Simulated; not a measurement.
# Quasiparticle gap of SnSe2/SnSe2 (1T bilayer), part 2 of 2

Aim: the quasiparticle gap of SnSe2/SnSe2 (1T bilayer), starting from PBE.

PBE, then G0W0 on it, plane waves, PAW. Known limits of the many-body steps: not at the basis limit; coarse mesh for a sheet; no spin-orbit coupling.

So far. Step 3 (The PBE band structure): The gap is indirect, with the least direct gap 0.34 eV higher.

### Step 4. The quasiparticle correction

Now the one-shot GW correction: screening in the RPA, then the self-energy of the levels asked for. This step takes PAW set soft_1 files.

This step: G0W0 on PBE, plane waves, PAW; PAW set soft_1.

input.yaml

```yaml
crystal:
  lattice:
    - [3.8236047219, 0.0, 0.0]
    - [-1.9118023609, 3.3113388232, 0.0]
    - [0.0, 0.0, 43.5]
  atoms:
    - { symbol: Sn, position: [0.0, 0.0, 0.4203222531] }
    - { symbol: Se, position: [0.3333333333, 0.6666666667, 0.4571002177] }
    - { symbol: Se, position: [0.6666666667, 0.3333333333, 0.3835456328] }
    - { symbol: Sn, position: [0.0, 0.0, 0.5796777469] }
    - { symbol: Se, position: [0.6666666667, 0.3333333333, 0.6164543672] }
    - { symbol: Se, position: [0.3333333333, 0.6666666667, 0.5428997823] }
  periodic: [true, true, false]
kpoints:
  mp_grid: { grid: [6, 6, 1] }
hamiltonian:
  xc: pbe
  pseudopotentials: { kind: paw, paw: { folder: soft_1 } }
scf:
  occupations: { method: fixed }
  convergence: { dr2_threshold: 1.0e-10 }
gw:
  n_empty_bands: 812
  ecut_chi: 75.0
  qp_bands: [v2, c2]
  qp_kpoints: band_edges
  screening: { model: contour_deformation }
```

Run with:

```bash
dft run input.yaml --threads 4 --pin off --max-ram 17510MiB --backend cpu --events-out ev --progress --plain --runs-dir out
```

Numbers of over 12 decimals in the logs are rounded to 6 here.

What it wrote:

```text
[...]
Crystal: 6 atoms, lattice volume = 550.764 Å³
Basis set: ecut = 420 eV, 10753 PW (Γ)
Bands: 56, of which v1, the nominal top of the filled ones, is band 46 counted from 1 (45 counted from 0)
Symmetry: 12 space group operations
[...]
k-points: 7 of 36 (time reversal used)
[...]
SCF iter  13: F=-33926.898542 eV  HF=-33926.898542 eV  |F-HF|=2.40e-10  |Δ(HF+E_count)|=  5.09e-11  Δρ=4.67e-8  dr2=1.35e-11  ethr=1.00e-12  ⟨swp⟩=22.9  Hψ=2584  notcnv=0
SCF 1 converged in 13 iterations: F = -33926.898542 eV  dr2 = 1.35e-11
[...]
G₀W₀ screening: q 1/7
[... further progress lines ...]
SCF converged after 13 iterations
Free energy (F): -33926.898542 eV
[...]
Internal energy: -33926.898542 eV  (E = F + TS)
E sigma→0 (E₀):  -33926.898542 eV
Fermi energy:    -5.953554 eV
[...]
--- Band table (eV; the first three rows and the last of 7) ---
  k-point 0: bands = [... 42 lower, -6.0593, -6.0593, -6.0165, -6.0165, -4.5641, -4.0444, -2.8747, -2.8003, ... 6 higher]
  k-point 1: bands = [... 42 lower, -7.0690, -6.6221, -6.0063, -5.9536, -3.8201, -3.6043, -2.1966, -1.9179, ... 6 higher]
  k-point 2: bands = [... 42 lower, -6.9901, -6.4657, -6.2241, -6.1623, -4.7687, -4.5899, -1.9459, -1.5925, ... 6 higher]
  k-point 6: bands = [... 42 lower, -7.1624, -6.9101, -6.8034, -6.5577, -4.3083, -4.0707, -1.0409, -1.0196, ... 6 higher]
  ° read free of the cell's end (the report's vacuum.weakly_bound_levels)
--- G₀W₀: contour deformation, 7 samples at zero and on the imaginary axis and 1 off it, 36 q-points, 812 empty bands' worth ---
  eigenvalues of the whole cell's RPA ε∞ on this k-mesh (on a slab, of 1 + 4πα/V) = 1.2408, 4.1121, 4.1121; static W/v taken at q = 0 is 0.403503
  bands read: the sum over 858 bands ends inside a degenerate multiplet in 1 slot, whose members it reads at an even weight; the widest, k=0: bands 858 to 859 (counted from 1) at 1/2 each
  gw.qp_kpoints: band_edges: 6 of 7 stored k-points solved, in 1 pass; an edge of the gap read off the rows below is read off those points alone
    valence top: of the k-points left out ik 6 came nearest to being solved in a further pass, in band 46 (counted from 1, as in the quasiparticle table): it holds the edge there only if its correction is more favourable than any solved in that band by at least 0.595 eV; those differ by 0.070 eV
    conduction bottom: of the k-points left out ik 6 came nearest to being solved in a further pass, in band 47 (counted from 1, as in the quasiparticle table): it holds the edge there only if its correction is more favourable than any solved in that band by at least 1.009 eV; those differ by 0.137 eV
    ik  band        ε_KS         Σx   Σc(E_QP)       V_xc       Z   E_QP_lin       E_QP  E_QP is
     0    45     -6.0165   -17.5245     1.5798   -15.5444  0.7178    -6.4225    -6.4167  root
     0    46     -6.0165   -17.5245     1.5798   -15.5444  0.7178    -6.4225    -6.4167  root
     0    47     -4.5641   -11.2621    -2.7630   -14.4319  0.7591    -4.1542    -4.1572  root
     0    48     -4.0444   -11.6512    -2.9837   -15.1192  0.7499    -3.5534    -3.5602  root
     1    45     -6.0063   -17.4497     1.6118   -15.4234  0.7179    -6.4269    -6.4208  root
     1    46     -5.9536   -17.5123     1.5934   -15.5091  0.7192    -6.3690    -6.3633  root
     1    47     -3.8201   -11.9005    -3.0615   -15.4458  0.7342    -3.3289    -3.3363  root
     1    48     -3.6043   -11.8143    -3.2200   -15.5369  0.7299    -3.0934    -3.1018  root
     2    45     -6.2241   -17.3411     1.7203   -15.1847  0.7127    -6.6680    -6.6603  root
     2    46     -6.1623   -17.4190     1.6977   -15.2908  0.7144    -6.6000    -6.5927  root
     2    47     -4.7687   -10.6331    -2.9135   -13.9437  0.7462    -4.3677    -4.3717  root
     2    48     -4.5899   -10.7965    -3.0012   -14.2217  0.7434    -4.1609    -4.1659  root
     3    45     -6.3496   -17.3084     1.7815   -15.0841  0.7082    -6.8016    -6.7925  root
     3    46     -6.2846   -17.3916     1.7569   -15.1969  0.7106    -6.7307    -6.7224  root
     3    47     -5.3169   -10.5863    -2.6826   -13.6211  0.7480    -4.9623    -4.9647  root
     3    48     -5.0816   -10.8998    -2.7619   -14.0475  0.7454    -4.6923    -4.6958  root
     4    45     -6.6519   -16.8493     1.9720   -14.3811  0.7054    -7.1600    -7.1480  root
     4    46     -6.2517   -17.2239     1.8469   -14.9068  0.7156    -6.7304    -6.7219  root
     4    47     -3.8737   -11.8098    -3.1346   -15.4335  0.7279    -3.3756    -3.3846  root
     4    48     -3.7077   -11.9281    -3.2137   -15.6455  0.7234    -3.1942    -3.2041  root
     5    45     -6.7111   -16.9165     2.0273   -14.3945  0.6992    -7.2178    -7.2058  root
     5    46     -6.3308   -17.2014     1.8445   -14.8913  0.7129    -6.8054    -6.7963  root
     5    47     -4.4354   -11.2094    -2.9146   -14.5517  0.7376    -4.0026    -4.0077  root
     5    48     -4.2114   -11.5736    -3.0099   -15.0494  0.7320    -3.7388    -3.7456  root
```

Elapsed: 18 min, on 4 threads of AMD EPYC 9R14 (Zen 4), shared host; peak memory 14 GiB.

This step gave:

| Item | Value |
| --- | --- |
| bands summed | 858 |
| plane waves in the screening matrix | 823 |
| q-points in the mesh | 36 |
| G0W0 gap on the mesh | 1.399 eV |
| k of the valence top | 0, 0.1667, 0 |
| k of the conduction bottom | 0, -0.5, 0 |
| starting gap on the mesh | 0.6366 eV |
| Z at the valence top | 0.7192 |
| Z at the conduction bottom | 0.7480 |
| least direct G0W0 gap on the computed points | 1.758 eV |

The gap on the mesh goes from 0.64 eV to 1.40 eV, a correction of +0.76 eV. Between the two edge states, bare exchange in place of the xc potential would open the gap by 5.04 eV, and correlation takes back 4.28 eV.

Limits: finite bands, cutoff and mesh; coarse mesh for a sheet; no spin-orbit coupling. v1 is the top filled band, c1 the lowest empty one. Levels before and after the correction, in eV, zero at the valence-band top of each column:

|  | conduction bottom | valence top |
| --- | --- | --- |
| Kohn-Sham | 0.64 | 0.00 |
| G0W0 | 1.40 | 0.00 |

|  | level | occupation | energy (eV) |
| --- | --- | --- | --- |
| Kohn-Sham | (0 0.167 0) v2 | 2 | -0.053 |
| Kohn-Sham | (0 0.167 0) v1 | 2 | 0.000 |
| Kohn-Sham | (0 0.167 0) c1 | 0 | 2.133 |
| Kohn-Sham | (0 0.167 0) c2 | 0 | 2.349 |
| Kohn-Sham | (0 -0.5 0) v2 | 2 | -0.396 |
| Kohn-Sham | (0 -0.5 0) v1 | 2 | -0.331 |
| Kohn-Sham | (0 -0.5 0) c1 | 0 | 0.637 |
| Kohn-Sham | (0 -0.5 0) c2 | 0 | 0.872 |
| G0W0 | (0 0.167 0) v2 | 2 | -0.058 |
| G0W0 | (0 0.167 0) v1 | 2 | 0.000 |
| G0W0 | (0 0.167 0) c1 | 0 | 3.027 |
| G0W0 | (0 0.167 0) c2 | 0 | 3.262 |
| G0W0 | (0 -0.5 0) v2 | 2 | -0.429 |
| G0W0 | (0 -0.5 0) v1 | 2 | -0.359 |
| G0W0 | (0 -0.5 0) c1 | 0 | 1.399 |
| G0W0 | (0 -0.5 0) c2 | 0 | 1.668 |

How the two edges are built up, in eV (the quasiparticle level is the starting level plus Σx plus Σc less Vxc):

| run | edge | start | Σx | Σc | Vxc | Z | QP |
| --- | --- | --- | --- | --- | --- | --- | --- |
| G0W0 | valence top | -5.95 | -17.51 | 1.59 | -15.51 | 0.72 | -6.36 |
| G0W0 | conduction bottom | -5.32 | -10.59 | -2.68 | -13.62 | 0.75 | -4.96 |

The mesh misses an edge: the PBE gap is 0.64 eV on it and 0.63 eV over path and its own mesh together. Taking the shift of +0.76 eV as rigid gives 1.39 eV for the zone.

### Step 5. Spin-orbit coupling

Spin-orbit coupling can split or shift the edges; a non-collinear run measures by how much.

This step: DFT, PBE with spin-orbit coupling, plane waves, PAW; PAW set soft_1.

Edit input.yaml of step 4 so:

```diff
@@ -15,13 +15,25 @@
   mp_grid: { grid: [6, 6, 1] }
+  band_path:
+    path:
+      - [0.0, 0.0, 0.0]
+      - [0.5, 0.0, 0.0]
+      - [0.3333333333, 0.3333333333, 0.0]
+      - [0.1, 0.0, 0.0]
+    npoints: 1
 hamiltonian:
   xc: pbe
-  pseudopotentials: { kind: paw, paw: { folder: soft_1 } }
+  pseudopotentials: { kind: paw_fr, paw: { folder: soft_1 } }
 scf:
-  occupations: { method: fixed }
-  convergence: { dr2_threshold: 1.0e-10 }
-gw:
-  n_empty_bands: 812
-  ecut_chi: 75.0
-  qp_bands: [v2, c2]
-  qp_kpoints: band_edges
-  screening: { model: contour_deformation }
+  occupations: { method: fermi_dirac, width: 0.02 }
+  n_extra_bands: 12
+magnetization:
+  noncollinear: true
+  spin_orbit: true
+output:
+  eigenvalues: true
+  forces: true
+  stress: true
+  write_density: true
+  write_potential: true
+  elf: true
+  volumetric_format: npy
```

What it wrote:

```text
[...]
non-collinear run that drives no moment, with spin-orbit: no starting moment large enough to seed its density (crystal.atoms[].spin), no starting occupations that ask for one, no magnetisation constraint and no magnetic field, so the semilocal B_xc is pinned to zero
Crystal: 6 atoms, lattice volume = 550.764 Å³
Basis set: ecut = 420 eV, 10753 PW (Γ), exchange–correlation on 54×54×600 points (8 copies of the dense FFT grid, shifted against one another)
Bands: 104, of which v1, the nominal top of the filled ones, is band 92 counted from 1 (91 counted from 0)
Symmetry: 12 space group operations + 12 with time reversal
[...]
k-points: 7 of 36 (time reversal used)
Projection manifold: j_resolved (fully-relativistic pseudo-atomic orbitals)
[...]
SCF iter   1: F=—  HF=-33932.384622 eV  |F-HF|=—  |Δ(HF+E_count)|=         —  Δρ=1.58e-2  dr2=2.06e0  dr2_m=0.00e0 (ungated)  ethr=2.25e-3  |M|=0.00e0 ∫|m|=0.00e0 μB  |m|>n=0.0e0 m-floor=0.0e0 τ_xc=0.0e0  β_m=0.30  ⟨swp⟩=1.3  Hψ=5321  notcnv=0
[...]
spin=Noncollinear: Resta preconditioning applied to the charge; magnetization (m_x, m_y, m_z) channels mix plain (no charge-response kernel on spin).
SCF iter   2: F=—  HF=-33931.950379 eV  |F-HF|=—  |Δ(HF+E_count)|=   4.34e-1  Δρ=1.00e-2  dr2=6.20e-1  dr2_m=0.00e0 (ungated)  ethr=2.24e-3  |M|=0.00e0 ∫|m|=0.00e0 μB  |m|>n=0.0e0 m-floor=0.0e0 τ_xc=0.0e0  β_m=0.46  ⟨swp⟩=3.3  Hψ=961  notcnv=0
[...]
site 0: m = (+0.0000, +0.0000, +0.0000) μB, |m| = 0.0000 μB  (R = 1.12 Å)
  site 1: m = (+0.0000, +0.0000, +0.0000) μB, |m| = 0.0000 μB  (R = 1.12 Å)
  site 2: m = (+0.0000, +0.0000, +0.0000) μB, |m| = 0.0000 μB  (R = 1.12 Å)
  site 3: m = (+0.0000, +0.0000, +0.0000) μB, |m| = 0.0000 μB  (R = 1.12 Å)
  site 4: m = (+0.0000, +0.0000, +0.0000) μB, |m| = 0.0000 μB  (R = 1.12 Å)
  site 5: m = (+0.0000, +0.0000, +0.0000) μB, |m| = 0.0000 μB  (R = 1.12 Å)
Free energy (F): -33931.844758 eV
[...]
Internal energy: -33931.844758 eV  (E = F + TS)
E sigma→0 (E₀):  -33931.844758 eV
Entropy (-TS):   -0.000000 eV (-0.000 meV/atom)
Fermi energy:    -5.596052 eV
[...]
--- Forces (eV/Å), atoms counted from 1 ---
  atom   1  Sn    -0.00000000    -0.00000000    -0.02952699
  atom   2  Se    -0.00000000    -0.00000000     0.00813805
  atom   3  Se     0.00000000     0.00000000    -0.09812179
  atom   4  Sn    -0.00000000    -0.00000000     0.02952699
  atom   5  Se     0.00000000     0.00000000     0.09812179
  atom   6  Se    -0.00000000    -0.00000000    -0.00813805
  max |Σ_I F_I| component: 1.73e-17 eV/Å
--- 2D stress c σ (N/m, compression-positive) ---
        2.314800       0.000000       0.000000
       -0.000000       2.314800       0.000000
        0.000000       0.000000       0.000000
  P = ½ c Tr σ = 2.3148 N/m
--- Band table (eV; the first three rows and the last of 7) ---
  k-point 0: bands = [... 88 lower, -5.9226, -5.9226, -5.8792, -5.8792, -4.5465, -4.5465, -4.0280, -4.0280, ... 8 higher]
  k-point 1: bands = [... 88 lower, -5.9879, -5.9879, -5.9438, -5.9438, -3.8127, -3.8127, -3.6009, -3.6009, ... 8 higher]
  k-point 2: bands = [... 88 lower, -6.1812, -6.1812, -6.1445, -6.1445, -4.7570, -4.7570, -4.5792, -4.5792, ... 8 higher]
  k-point 6: bands = [... 88 lower, -6.8392, -6.7634, -6.5873, -6.5256, -4.3042, -4.2983, -4.0667, -4.0620, ... 8 higher]
[key lines of the parts left out:]
SCF converged after 9 iterations
Magnetization: |M| = 0.0000 μB,  M = (+0.0000, +0.0000, +0.0000) μB
```

Wall time 40 s (4 threads); peak memory 4.1 GiB.

Numbers from this step:

* gap: 0.5819 eV
* valence top at: Γ
* conduction bottom at: M
* least direct gap: 0.9535 eV
* cell height: 43.5 Å
* thickness between outer atoms: 10.13 Å
* ionisation potential (top face): 5.879 eV
* electron affinity (top face): 5.297 eV

The gap stands −0.04 eV against PBE.

With spin-orbit coupling the PBE gap goes from 0.626 eV to 0.582 eV, a change of −0.044 eV, read at the same corners and edge points and on the mesh. Added to the G0W0 gap, 1.388 eV (1.399 eV on the mesh, less 0.010 eV for edges off it), it gives 1.344 eV.

### Step 6. Summary of results

```json
{
  "PBE gap": "0.63 eV, indirect",
  "G0W0 gap on the mesh": "1.40 eV, from k = (0.000, 0.167, 0.000) to k = (0.000, -0.500, 0.000)",
  "G0W0 gap over the zone (rigid shift)": "1.39 eV",
  "with the spin-orbit change": "1.34 eV",
  "GW settings": "6×6×1 mesh, 812 empty bands, screening to 75 eV, PAW set soft_1 files",
  "known limits": "not at the basis limit; coarse mesh for a sheet"
}
```

G0W0 changes the gap by +0.76 eV, from 0.64 eV to 1.40 eV on the mesh: the valence edge shifts by −0.41 eV and the conduction edge by +0.35 eV on the run's own scale; in a sheet such absolute shifts are far from their band limit. Z is 0.72 and 0.75 at the edges, as usual for well-defined quasiparticles. The GW step took 18 min, about 112 times the 9.6 s of the PBE step. The run is at finite bands, cutoff and mesh; with a second rung (374 bands and 41 eV gave 1.36 eV, 858 bands and 75 eV 1.40 eV), a line in one over the bands estimates the limit at 1.42 eV on this mesh. The mesh in the plane is coarse for a sheet; gap and any exciton binding can still move on denser ones.

[Paths, hosts, dates, memory and timing lines, banners, echoed tables and standing remarks are left out of the program output.]

[Logs are printed without paths, hosts, clocks, repeated set-up lines and the standing remarks that a program may print on its own settings, such as how far it seeks lower states.]

[Runs of the session that timed out or met a known fault of the program may be left out.]

[Cells called generated may have been cut or substituted from an entry of the Crystallography Open Database or the Materials Project.]

[Hosts, paths, dates, database ids (printed as entryN), source tags and the programs' standing remarks are cut or masked in the printed files.]
